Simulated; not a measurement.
## How fast states decay through CdClF

Aim: relax a made-up compound, CdClF, and see how good a tunnel barrier it would be. It is built by putting F for part of the Cl in the CdCl2 structure of space group R-3m, with the volume rescaled by atomic radii. The parent structure comes from the Materials Project.

Main program and level: unnamed code; r2SCAN DFT, plane waves, PAW files, in the first sound run; inputs show where later runs differ.

The structure was built from a prototype and need not be the compound's stable phase.

## 1. Starting point

The structure is trigonal, space group R3m (No. 160). Conventional cell: a = 3.600 Å, b = 3.600 Å, c = 17.097 Å, α = 90.00°, β = 90.00°, γ = 120.00°. Cd has 3 F at 2.48 Å and 3 Cl at 2.48 Å nearest. F has 3 Cd at 2.48 Å nearest. Nearest to Cl lie 3 Cd at 2.48 Å. It derives from CdCl2. F for part of the Cl in the CdCl2 structure of space group R-3m. Farther neighbours and most contacts between anions are not listed.

## 2. Relaxing the new crystal

The substituted atoms don't fit the parent's cell, so cell and atoms relax together. A small smearing keeps the run stable in case the gap closes on the way.

The input, input.yaml:

```yaml
crystal:
  lattice:
    - [1.8001114892, 1.0392948529, 5.6989522713]
    - [-1.8001114892, 1.0392948529, 5.6989522713]
    - [0.0, -2.0785897057, 5.6989522713]
  atoms:
    - { symbol: Cd, position: [0.0, 0.0, 0.0] }
    - { symbol: F, position: [0.74537343, 0.74537343, 0.74537343] }
    - { symbol: Cl, position: [0.25462657, 0.25462657, 0.25462657] }
kpoints:
  mp_grid: { grid: [8, 8, 8] }
scf:
  occupations: { method: gaussian, width: 0.03 }
hamiltonian:
  xc: r2scan
output:
  forces: true
  stress: true
relax:
  f_tol: 0.02
  max_steps: 60
  cell: {}
```

On the command line:

```
> dft run input.yaml --threads 2 --pin off --max-ram 4096MiB --backend cpu --events-out ev --progress --plain --runs-dir out
```

Numbers of over 12 decimals in the logs are rounded to 6 here.

Log:

```text
basis.fft_grid_basis auto: the FFT boxes are laid along the combinations [[1, 0, -1], [0, 1, -1], [0, 0, 1]] of the cell's own vectors, 3.600, 3.600 and 6.066 Å long. The dense box has 27×27×45 points. Along the cell's own vectors, as sized, it would have 45×45×45, 2.78 times as many. Of the 6 symmetry operations that the crystal satisfies within crystal.symmetry.tolerance (time reversal apart; of a slab, those that  [...]
Engine: dft, aarch64-unknown-linux-gnu
Pseudopotentials: kind: paw
Pseudopotential: Cd, paw, valence charge 20, recommended cutoff 500 eV (meta_gga), Cd.paw
Pseudopotential: F, paw, valence charge 7, recommended cutoff 500 eV (meta_gga), F.paw
Pseudopotential: Cl, paw, valence charge 7, recommended cutoff 500 eV (meta_gga), Cl.paw
Functional definition: r2SCAN
  parameter k0 = 0.174
  parameter k1 = 0.065
  parameter a1 = 4.9479
  exchange = r2scan_x(k0 = k0, k1 = k1, a1 = a1)
  correlation = r2scan_c
Crystal: 3 atoms, lattice volume = 63.971 Å³
Basis set: ecut = 500 eV, 1659 PW (Γ), FFT grids on a1−a3, a2−a3, a3, exchange–correlation on 108×108×180 points (64 copies of the dense FFT grid, shifted against one another)
Bands: 21, of which v1, the nominal top of the filled ones, is band 17 counted from 1 (16 counted from 0)
Symmetry: 6 space group operations
Space group: R3m (ITA 160), of the structure as read, at distance tolerance 4.0e-5 Å
k-points: 65 of 512 (time reversal used)
Non-local potential: Cd, projectors of the file, l = 0: 3, l = 1: 2, l = 2: 2, l = 3: 1
Non-local potential: F, projectors of the file, l = 0: 2, l = 1: 2, l = 2: 1
Non-local potential: Cl, projectors of the file, l = 0: 2, l = 1: 2, l = 2: 2
PAW form: soft (Blöchl's): semilocal exchange-correlation on the pseudo side does not see the compensation charge
PAW frozen core: Cd, regenerated for the run's functional (the file was generated under x = pbe(κ = 0.804, μ = 0.219515), c = pbe(β = 0.066725))
PAW frozen core: F, regenerated for the run's functional (the file was generated under x = pbe(κ = 0.804, μ = 0.219515), c = pbe(β = 0.066725))
PAW frozen core: Cl, regenerated for the run's functional (the file was generated under x = pbe(κ = 0.804, μ = 0.219515), c = pbe(β = 0.066725))
PAW one-centre angular grid: Cd, 590 points (default); XC on 160 Gauss nodes
PAW one-centre angular grid: F, 302 points (default); XC on 160 Gauss nodes
PAW one-centre angular grid: Cl, 302 points (default); XC on 160 Gauss nodes
Initial density: superposition of atomic densities (neutral atoms: chi_scale 0, normalization atom), corrected by the library's trained network
Initial wavefunctions: pseudopotential atomic-orbital guess
Functional: x = r2scan, c = r2scan; τ floored in thin density (d = 2e-4 eV/Å³)
SCF iter   1: F=—  HF=-10163.605326 eV  |F-HF|=—  |Δ(HF+E_count)|=         —  Δρ=9.44e-3  dr2=5.34e-2  dr2_τ=4.71e-2  ethr=1.77e-3  ⟨swp⟩=6.6  Hψ=6968  notcnv=0
preconditioner: auto → none  [insulator: Δε(μ)=4.051 eV  Ē_g=14.827 eV  σ=0.030 eV  W_gap=1.00  n_scr=16 (ndim 8)  ℏωp=23.7 eV  f_vac=0.231  D(μ)=0.00/eV (n_scr^D=0)  ε∞_Penn≈3.5]
SCF iter   2: F=—  HF=-10163.628844 eV  |F-HF|=—  |Δ(HF+E_count)|=   2.35e-2  Δρ=7.83e-3  dr2=1.99e-2  dr2_τ=3.22e-3  ethr=1.57e-4  ⟨swp⟩=3.0  Hψ=3179  notcnv=0
SCF iter   3: F=—  HF=-10163.624803 eV  |F-HF|=—  |Δ(HF+E_count)|=   4.04e-3  Δρ=2.43e-3  dr2=1.92e-3  dr2_τ=3.23e-4  ethr=5.85e-5  ⟨swp⟩=2.0  Hψ=2470  notcnv=0
SCF iter   4: F=—  HF=-10163.624979 eV  |F-HF|=—  |Δ(HF+E_count)|=   1.75e-4  Δρ=5.67e-4  dr2=1.02e-4  dr2_τ=1.53e-5  ethr=5.64e-6  ⟨swp⟩=2.6  Hψ=2216  notcnv=0
SCF iter   5: F=—  HF=-10163.624981 eV  |F-HF|=—  |Δ(HF+E_count)|=   2.05e-6  Δρ=1.10e-4  dr2=5.20e-6  dr2_τ=6.25e-7  ethr=3.00e-7  ⟨swp⟩=2.0  Hψ=2114  notcnv=0
SCF iter   6: F=—  HF=-10163.624973 eV  |F-HF|=—  |Δ(HF+E_count)|=   7.76e-6  Δρ=4.57e-5  dr2=1.25e-6  dr2_τ=8.15e-8  ethr=1.53e-8  ⟨swp⟩=2.1  Hψ=2210  notcnv=0
SCF iter   7: F=—  HF=-10163.624973 eV  |F-HF|=—  |Δ(HF+E_count)|=   1.82e-7  Δρ=1.76e-5  dr2=1.76e-7  dr2_τ=9.66e-9  ethr=3.67e-9  ⟨swp⟩=2.5  Hψ=2106  notcnv=0
SCF iter   8: F=-10163.624973 eV  HF=-10163.624973 eV  |F-HF|=5.40e-10  |Δ(HF+E_count)|=   1.73e-8  Δρ=2.58e-6  dr2=3.35e-9  dr2_τ=5.52e-10  ethr=2.94e-10  ⟨swp⟩=4.1  Hψ=4589  notcnv=0
SCF 1 converged in 8 iterations: F = -10163.624973 eV  dr2 = 3.35e-9
  greatest PAW one-centre occupation: 1.002 electrons in one spin orbital (limit 2), on the Cd atom at site 0 (counted from 0), in its partial waves of l = 1
relax step   1: F+E_penalty+E_count = -10163.62497261 eV  Δ(F+E_penalty+E_count) = +0.000e0 eV  max|allowed force component| = 2.418e0 eV/Å  Δτ_max = 0.0000 Å  P = +0.589 GPa  Ω = 63.971 Å³  (8 SCF iters, dr2 threshold 1.00e-7 eV, accepted)
Crystal: 3 atoms, lattice volume = 64.084 Å³
Basis set: ecut = 500 eV, 1647 PW (Γ), FFT grids on a1−a3, a2−a3, a3, exchange–correlation on 108×108×180 points (64 copies of the dense FFT grid, shifted against one another)
Initial density: handed on by an earlier stage of this run
Initial wavefunctions: those handed on with the density
iter 1 solved again at ethr=1.79e-3 eV; its pass at ethr=3.10e-3 eV (dr2=6.10e-1 eV) is discarded
SCF iter   1: F=—  HF=-10163.698552 eV  |F-HF|=—  |Δ(HF+E_count)|=         —  Δρ=3.92e-2  dr2=6.24e-1  dr2_τ=6.10e0  ethr=1.79e-3  ⟨swp⟩=1.0  Hψ=7721  notcnv=0
automatic band count: iteration 1 solves 20 bands in place of 21: the levels show a gap, and the empty bands left out lie too high to hold charge; the band table lists the bands solved (type scf.n_extra_bands for more)
preconditioner: auto → none  [insulator: Δε(μ)=3.391 eV  Ē_g=14.038 eV  σ=0.030 eV  W_gap=1.00  n_scr=16 (ndim 8)  ℏωp=23.7 eV  f_vac=0.239  D(μ)=0.00/eV (n_scr^D=0)  ε∞_Penn≈3.8]
SCF iter   2: F=—  HF=-10164.042110 eV  |F-HF|=—  |Δ(HF+E_count)|=   3.44e-1  Δρ=1.34e-2  dr2=5.62e-2  dr2_τ=1.80e-2  ethr=1.79e-3  ⟨swp⟩=3.1  Hψ=2834  notcnv=0
SCF iter   3: F=—  HF=-10164.041399 eV  |F-HF|=—  |Δ(HF+E_count)|=   7.12e-4  Δρ=6.50e-3  dr2=1.14e-2  dr2_τ=2.17e-3  ethr=1.65e-4  ⟨swp⟩=2.0  Hψ=2860  notcnv=0
SCF iter   4: F=—  HF=-10164.042797 eV  |F-HF|=—  |Δ(HF+E_count)|=   1.40e-3  Δρ=3.30e-3  dr2=3.39e-3  dr2_τ=4.66e-4  ethr=3.35e-5  ⟨swp⟩=2.0  Hψ=2342  notcnv=0
SCF iter   5: F=—  HF=-10164.042810 eV  |F-HF|=—  |Δ(HF+E_count)|=   1.32e-5  Δρ=8.94e-4  dr2=1.26e-4  dr2_τ=3.35e-5  ethr=9.96e-6  ⟨swp⟩=2.0  Hψ=2502  notcnv=0
SCF iter   6: F=—  HF=-10164.042917 eV  |F-HF|=—  |Δ(HF+E_count)|=   1.07e-4  Δρ=1.41e-4  dr2=8.08e-6  dr2_τ=1.23e-6  ethr=3.70e-7  ⟨swp⟩=2.2  Hψ=2275  notcnv=0
[...]
SCF iter   7: F=-10164.076633 eV  HF=-10164.076633 eV  |F-HF|=4.56e-9  |Δ(HF+E_count)|=   1.06e-6  Δρ=1.60e-5  dr2=6.05e-8  dr2_τ=1.45e-8  ethr=8.82e-10  ⟨swp⟩=5.0  Hψ=4796  notcnv=0
SCF 3 converged in 7 iterations: F = -10164.076633 eV  dr2 = 6.05e-8
relax step   3: F+E_penalty+E_count = -10164.07663304 eV  Δ(F+E_penalty+E_count) = -3.372e-2 eV  max|allowed force component| = 1.213e-1 eV/Å  Δτ_max = 0.0667 Å  P = -0.554 GPa  Ω = 63.570 Å³  energy of the carried Pulay correction = +1.614e-4 eV  (7 SCF iters, dr2 threshold 3.00e-7 eV, accepted)
[... from here on, the SCF cycles and remarks between the steps are left out ...]
relax step   4: F+E_penalty+E_count = -10164.09203606 eV  Δ(F+E_penalty+E_count) = -1.540e-2 eV  max|allowed force component| = 2.982e-2 eV/Å  Δτ_max = 0.0260 Å  P = -0.409 GPa  Ω = 62.208 Å³  energy of the carried Pulay correction = +7.171e-4 eV  (6 SCF iters, dr2 threshold 3.00e-7 eV, accepted)
relax step   5: F+E_penalty+E_count = -10164.11894843 eV  Δ(F+E_penalty+E_count) = -2.691e-2 eV  max|allowed force component| = 5.408e-2 eV/Å  Δτ_max = 0.0551 Å  P = -0.229 GPa  Ω = 59.592 Å³  energy of the carried Pulay correction = +1.819e-3 eV  (7 SCF iters, dr2 threshold 3.00e-7 eV, accepted)
relax step   6: F+E_penalty+E_count = -10164.14326662 eV  Δ(F+E_penalty+E_count) = -2.432e-2 eV  max|allowed force component| = 1.443e-1 eV/Å  Δτ_max = 0.0640 Å  P = +0.307 GPa  Ω = 56.826 Å³  energy of the carried Pulay correction = +3.036e-3 eV  (7 SCF iters, dr2 threshold 3.00e-7 eV, accepted)
relax step   7: F+E_penalty+E_count = -10164.15836697 eV  Δ(F+E_penalty+E_count) = -1.510e-2 eV  max|allowed force component| = 1.950e-1 eV/Å  Δτ_max = 0.0595 Å  P = +0.978 GPa  Ω = 54.570 Å³  energy of the carried Pulay correction = +4.071e-3 eV  (7 SCF iters, dr2 threshold 3.00e-7 eV, accepted)
relax step   8: F+E_penalty+E_count = -10164.16580986 eV  Δ(F+E_penalty+E_count) = -7.443e-3 eV  max|allowed force component| = 1.389e-1 eV/Å  Δτ_max = 0.0288 Å  P = +0.532 GPa  Ω = 54.741 Å³  energy of the carried Pulay correction = +3.991e-3 eV  (6 SCF iters, dr2 threshold 3.00e-7 eV, accepted)
relax step   9: F+E_penalty+E_count = -10164.16955529 eV  Δ(F+E_penalty+E_count) = -3.745e-3 eV  max|allowed force component| = 1.666e-2 eV/Å  Δτ_max = 0.0399 Å  P = -0.110 GPa  Ω = 55.198 Å³  energy of the carried Pulay correction = +3.779e-3 eV  (6 SCF iters, dr2 threshold 3.00e-7 eV, accepted)
relax step  10: F+E_penalty+E_count = -10164.16971148 eV  Δ(F+E_penalty+E_count) = -1.562e-4 eV  max|allowed force component| = 4.560e-3 eV/Å  Δτ_max = 0.0056 Å  P = +0.054 GPa  Ω = 55.071 Å³  energy of the carried Pulay correction = +3.838e-3 eV  (6 SCF iters, dr2 threshold 5.85e-8 eV, accepted)
relax step  11: F+E_penalty+E_count = -10164.16970393 eV  Δ(F+E_penalty+E_count) = +7.545e-6 eV  max|allowed force component| = 2.686e-4 eV/Å  Δτ_max = 0.0005 Å  P = +0.005 GPa  Ω = 55.103 Å³  energy of the carried Pulay correction = +3.823e-3 eV  (5 SCF iters, dr2 threshold 9.76e-9 eV, accepted)
Basis set: ecut = 500 eV, 1385 PW (Γ), FFT grids on a1−a3, a2−a3, a3, exchange–correlation on 120×120×160 points (64 copies of the dense FFT grid, shifted against one another)
Initial wavefunctions: pseudopotential atomic-orbital guess (no wavefunctions were taken with the density)
iter 1 solved again at ethr=1.22e-7 eV; its pass at ethr=3.10e-3 eV (dr2=4.16e-5 eV) is discarded
SCF iter   1: F=—  HF=-10164.167807 eV  |F-HF|=—  |Δ(HF+E_count)|=         —  Δρ=5.03e-4  dr2=1.21e-5  dr2_τ=1.22e-4  ethr=1.22e-7  ⟨swp⟩=3.0  Hψ=10138  notcnv=0
preconditioner: auto → none  [insulator: Δε(μ)=3.215 eV  Ē_g=15.049 eV  σ=0.030 eV  W_gap=1.00  n_scr=14 (ndim 8)  ℏωp=25.5 eV  f_vac=0.113  D(μ)=0.00/eV (n_scr^D=0)  ε∞_Penn≈3.9]
SCF iter   2: F=—  HF=-10164.167893 eV  |F-HF|=—  |Δ(HF+E_count)|=   8.59e-5  Δρ=2.45e-4  dr2=3.01e-6  dr2_τ=9.62e-6  ethr=3.57e-8  ⟨swp⟩=2.4  Hψ=2089  notcnv=0
SCF iter   3: F=—  HF=-10164.167907 eV  |F-HF|=—  |Δ(HF+E_count)|=   1.39e-5  Δρ=6.08e-5  dr2=1.34e-6  dr2_τ=1.42e-7  ethr=8.85e-9  ⟨swp⟩=2.0  Hψ=2177  notcnv=0
SCF iter   4: F=—  HF=-10164.167906 eV  |F-HF|=—  |Δ(HF+E_count)|=   3.01e-7  Δρ=9.79e-6  dr2=1.05e-8  dr2_τ=1.10e-8  ethr=3.93e-9  ⟨swp⟩=2.0  Hψ=2172  notcnv=0
SCF iter   5: F=—  HF=-10164.167906 eV  |F-HF|=—  |Δ(HF+E_count)|=   2.79e-8  Δρ=3.39e-6  dr2=1.48e-9  dr2_τ=1.21e-9  ethr=3.09e-11  ⟨swp⟩=2.0  Hψ=2210  notcnv=0
SCF iter   6: F=—  HF=-10164.167906 eV  |F-HF|=—  |Δ(HF+E_count)|=   3.65e-9  Δρ=4.49e-7  dr2=1.20e-10  dr2_τ=2.79e-11  ethr=4.34e-12  ⟨swp⟩=2.0  Hψ=2210  notcnv=0
SCF iter   7: F=-10164.167906 eV  HF=-10164.167906 eV  |F-HF|=1.82e-12  |Δ(HF+E_count)|=  5.46e-12  Δρ=1.11e-7  dr2=2.95e-12  dr2_τ=6.73e-13  ethr=1.00e-12  ⟨swp⟩=6.0  Hψ=5875  notcnv=0
SCF 12 converged in 7 iterations: F = -10164.167906 eV  dr2 = 2.95e-12
relax step  12: F+E_penalty+E_count = -10164.16790644 eV  Δ(F+E_penalty+E_count) = +1.797e-3 eV  max|allowed force component| = 4.549e-4 eV/Å  Δτ_max = 0.0000 Å  P = +0.003 GPa  Ω = 55.103 Å³  stress off target by 4.24e-2 GPa  SCF on the basis re-selected at this cell (its energy is not comparable with the rows above)  (7 SCF iters)
basis re-selected at this cell: Δ(F+E_penalty+E_count) = +1.797e-3 eV, ΔP = -0.003 GPa vs the last step (what re-selecting the basis moved, of the pressure what is left beyond the Pulay correction that the steps carried, after the strain that the cell walked since its last selection, with what the two solves' SCF thresholds leave and, on support functions, any second-order correction that the steps lacked; it is no measure of the basis error at this ecutwfc). The dense FFT grid was sized anew with the basis: this SCF ran on 30×30×40 points, the steps before it on 27×27×45, so part of this shift can come from that change (see relax.cell in the input reference). [rest of the remark cut]
SCF converged after 7 iterations
Free energy (F): -10164.167906 eV
Harris-Foulkes:  -10164.167906 eV  (|F-HF|=1.82e-12)
Internal energy: -10164.167906 eV  (E = F + TS)
E sigma→0 (E₀):  -10164.167906 eV
Fermi energy:    6.501750 eV
--- Per-component energies (eV) ---
  E_band       = -564.904783
  E_kinetic    = 874.339545
  E_local      = -4672.849345  (includes V_loc(G=0)·N_el)
  E_nonlocal   = 138.767438
  E_hartree    = 2093.837926
  E_xc         = -350.861166
  E_vxc        = -494.745556  (∫ρ·V_xc dr)
  E_paw        = -4978.413367  (= ΣΔE_a)
  E_vpaw       = -630.337273  (= ΣTr[D̂ρ^β])
  E_aug_tail   = 0.001084  (compensation charges beyond the density's cutoff)
  E_vtau       = 32.243429  (kinetic-family band-sum trace: ∫τ·v_τ [+ j·A + Jᵃ·Aᵃ] dr)
  E_ewald      = -3268.257452
  E_core_change = -0.732569  (= ΣΔE_core)
  E_smearing   = -0.000000  (= −TS)
  E_closure    = -0.000000  (closes the sum)
  Σ components = -10164.167906   (vs F -10164.167906, Δ=0.00e0)
--- Forces (eV/Å), atoms counted from 1 ---
  atom   1  Cd     0.00000000    -0.00000000    -0.00013199
  atom   2  F     -0.00000000    -0.00000000    -0.00032879
  atom   3  Cl     0.00000000     0.00000000     0.00045202
  max |Σ_I F_I| component: 8.77e-6 eV/Å
--- Stress (GPa, compression-positive) ---
        0.025303       0.000000      -0.000000
        0.000000       0.025303      -0.000000
       -0.000000      -0.000000      -0.042365
  P = ⅓ Tr σ = 0.0027 GPa (0.027 kbar)
--- Relaxed structure (11 steps of the walk, 11 accepted, 1 SCFs on fresh bases) ---
  F+E_penalty+E_count = -10164.16790644 eV   max|allowed force component| = 4.549e-4 eV/Å   (the final SCF, on the basis selected at the relaxed cell)
  cell:  # Å, volume = 55.1029 Å³
    - [1.893916, 1.093453, 4.434676]
    - [-1.893916, 1.093453, 4.434676]
    - [-8.017041510538945e-18, -2.186906, 4.434676]
  atoms:
    - { symbol: Cd, position: [0.023817, 0.023817, 0.023817] }
    - { symbol: F, position: [0.736698, 0.736698, 0.736698] }
    - { symbol: Cl, position: [0.239485, 0.239485, 0.239485] }
```

It took 91 s on 2 threads of Arm Neoverse V2, shared host; peak memory 0.56 GiB.

Step by step:

| step | energy less that of the first step (eV) | largest force component (eV/Å) | pressure (GPa) | volume (Å³) |
| --- | --- | --- | --- | --- |
| 1 | 0.0000 | 2.4175 | 0.59 | 63.97 |
| 2 | -0.4179 | 0.6330 | 1.14 | 64.08 |
| 3 | -0.4517 | 0.1213 | -0.55 | 63.57 |
| 4 | -0.4671 | 0.0298 | -0.41 | 62.21 |
| 5 | -0.4940 | 0.0541 | -0.23 | 59.59 |
| 6 | -0.5183 | 0.1443 | 0.31 | 56.83 |
| 7 | -0.5334 | 0.1950 | 0.98 | 54.57 |
| 8 | -0.5408 | 0.1389 | 0.53 | 54.74 |
| 9 | -0.5446 | 0.0167 | -0.11 | 55.20 |
| 10 | -0.5447 | 0.0046 | 0.05 | 55.07 |
| 11 | -0.5447 | 0.0003 | 0.01 | 55.10 |
| 12* | -0.5429 | 0.0005 | 0.00 | 55.10 |

Relaxation steps marked * repeat the geometry before them on a plane-wave basis chosen anew for their cell, so energy and pressure can jump there.

Forces are held to the 6 operations that the run works with; a distortion that breaks them can't arise in this run.

| cell as run | before | after | change |
| --- | --- | --- | --- |
| a (Å) | 6.066 | 4.945 | -18.5 % |
| b (Å) | 6.066 | 4.945 | -18.5 % |
| c (Å) | 6.066 | 4.945 | -18.5 % |
| α (°) | 34.52 | 45.04 | +30.5 % |
| β (°) | 34.52 | 45.04 | +30.5 % |
| γ (°) | 34.52 | 45.04 | +30.5 % |
| volume (Å³/atom) | 21.32 | 18.37 | -13.9 % |

The atoms that moved most (Å, as changes of fractional coordinates times the final cell):

| atom | dx | dy | dz | length |
| --- | --- | --- | --- | --- |
| Cd1 | 0.000 | 0.000 | 0.317 | 0.317 |
| Cl3 | 0.000 | 0.000 | -0.201 | 0.201 |
| F2 | 0.000 | 0.000 | -0.115 | 0.115 |

Final coordinates:

```xyz
3
Lattice="1.8939 1.0935 4.4347 -1.8939 1.0935 4.4347 0.0000 -2.1869 4.4347" Properties=species:S:1:pos:R:3 pbc="T T T"
Cd    0.0000    0.0000    0.3169
F     0.0000    0.0000    9.8011
Cl    0.0000    0.0000    3.1861
```

Numbers from this step:

```
free energy  : -10164.1679 eV
Fermi energy : 6.502 eV
pressure     : 0.002747 GPa
```

The largest force component on a free atom ends at 4.5e-4 eV/Å.

## 3. Band edges

The energy window and the wavevectors of the next steps follow from the band edges, so these are searched first, off the mesh as well.

The input, input.yaml:

```yaml
crystal:
  lattice:
    - [1.8939164472, 1.0934531706, 4.4346762537]
    - [-1.8939164472, 1.0934531706, 4.4346762537]
    - [0.0, -2.1869063412, 4.4346762537]
  atoms:
    - { symbol: Cd, position: [0.023816711, 0.023816711, 0.023816711] }
    - { symbol: F, position: [0.7366982622, 0.7366982622, 0.7366982622] }
    - { symbol: Cl, position: [0.2394850268, 0.2394850268, 0.2394850268] }
kpoints:
  mp_grid: { grid: [8, 8, 8] }
  band_path: { path: [VBM, CBM], npoints: 30 }
scf:
  occupations: { method: fixed }
hamiltonian:
  xc: r2scan
output:
  eigenvalues: true
  write_potential: true
  write_density: true
  volumetric_format: npy
```

Log:

```text
[...]
Crystal: 3 atoms, lattice volume = 55.103 Å³
Basis set: ecut = 500 eV, 1385 PW (Γ), exchange–correlation on 160×160×160 points (64 copies of the dense FFT grid, shifted against one another)
Bands: 21, of which v1, the nominal top of the filled ones, is band 17 counted from 1 (16 counted from 0)
Symmetry: 6 space group operations
[...]
k-points: 65 of 512 (time reversal used)
[...]
SCF iter   1: F=—  HF=-10164.144147 eV  |F-HF|=—  |Δ(HF+E_count)|=         —  Δρ=8.59e-3  dr2=2.93e-2  dr2_τ=4.93e-2  ethr=1.77e-3  ⟨swp⟩=5.0  Hψ=5169  notcnv=0  defer=124
[...]
SCF iter   7: F=-10164.167907 eV  HF=-10164.167907 eV  |F-HF|=2.37e-8  |Δ(HF+E_count)|=   9.03e-8  Δρ=9.11e-6  dr2=3.54e-8  dr2_τ=3.54e-9  ethr=2.94e-10  ⟨swp⟩=4.4  Hψ=4554  notcnv=0
SCF 1 converged in 7 iterations: F = -10164.167907 eV  dr2 = 3.54e-8
[...]
NSCF: frozen V_eff on 32 k-points
[...]
SCF converged after 7 iterations
Free energy (F): -10164.167907 eV
[...]
Internal energy: -10164.167907 eV  (E = F + TS)
E sigma→0 (E₀):  -10164.167907 eV
Fermi energy:    4.894121 eV
[...]
--- Band table (eV; the first three rows and the last of 65) ---
  k-point 0: bands = [... 13 lower, 3.2800, 4.3577, 4.8941, 4.8941, 8.1092, 13.0617, 15.9268, 15.9268]
  k-point 1: bands = [... 13 lower, 3.1809, 4.2460, 4.5864, 4.8495, 8.6596, 13.4202, 15.1354, 16.1448]
  k-point 2: bands = [... 13 lower, 2.9200, 3.7044, 4.2377, 4.7565, 9.8005, 13.6521, 14.9395, 16.5310]
  k-point 64: bands = [... 13 lower, 3.1667, 3.1667, 4.8273, 4.8273, 10.8578, 12.9124, 16.9991, 16.9991]
```

Wall time 14 s (2 threads); peak memory 0.58 GiB; 27 s of CPU time.

Numbers from this step:

| Item | Value |
| --- | --- |
| Fermi energy | 4.894 eV |
| gap on the k-mesh | 3.215 eV |
| gap on path | 3.215 eV, by band count; negative where bands overlap |
| direct gap on path | 3.215 eV |
| edge places on path | 0, 0 1/A along the path |

Levels at VBM (eV): -6.55, -6.55, -6.18, -5.80, -5.80, -2.55, -1.61, -1.61, -0.54, 0.00, 0.00, 3.21.

The searched edges give 3.22 eV, as on the mesh.

[end of part 1 of 3]

[Logs are printed without paths, hosts, clocks, repeated set-up lines and the standing remarks that a program may print on its own settings, such as how far it seeks lower states.]

[Hosts, paths, dates, database ids (printed as entryN), source tags and the programs' standing remarks are cut or masked in the printed files.]
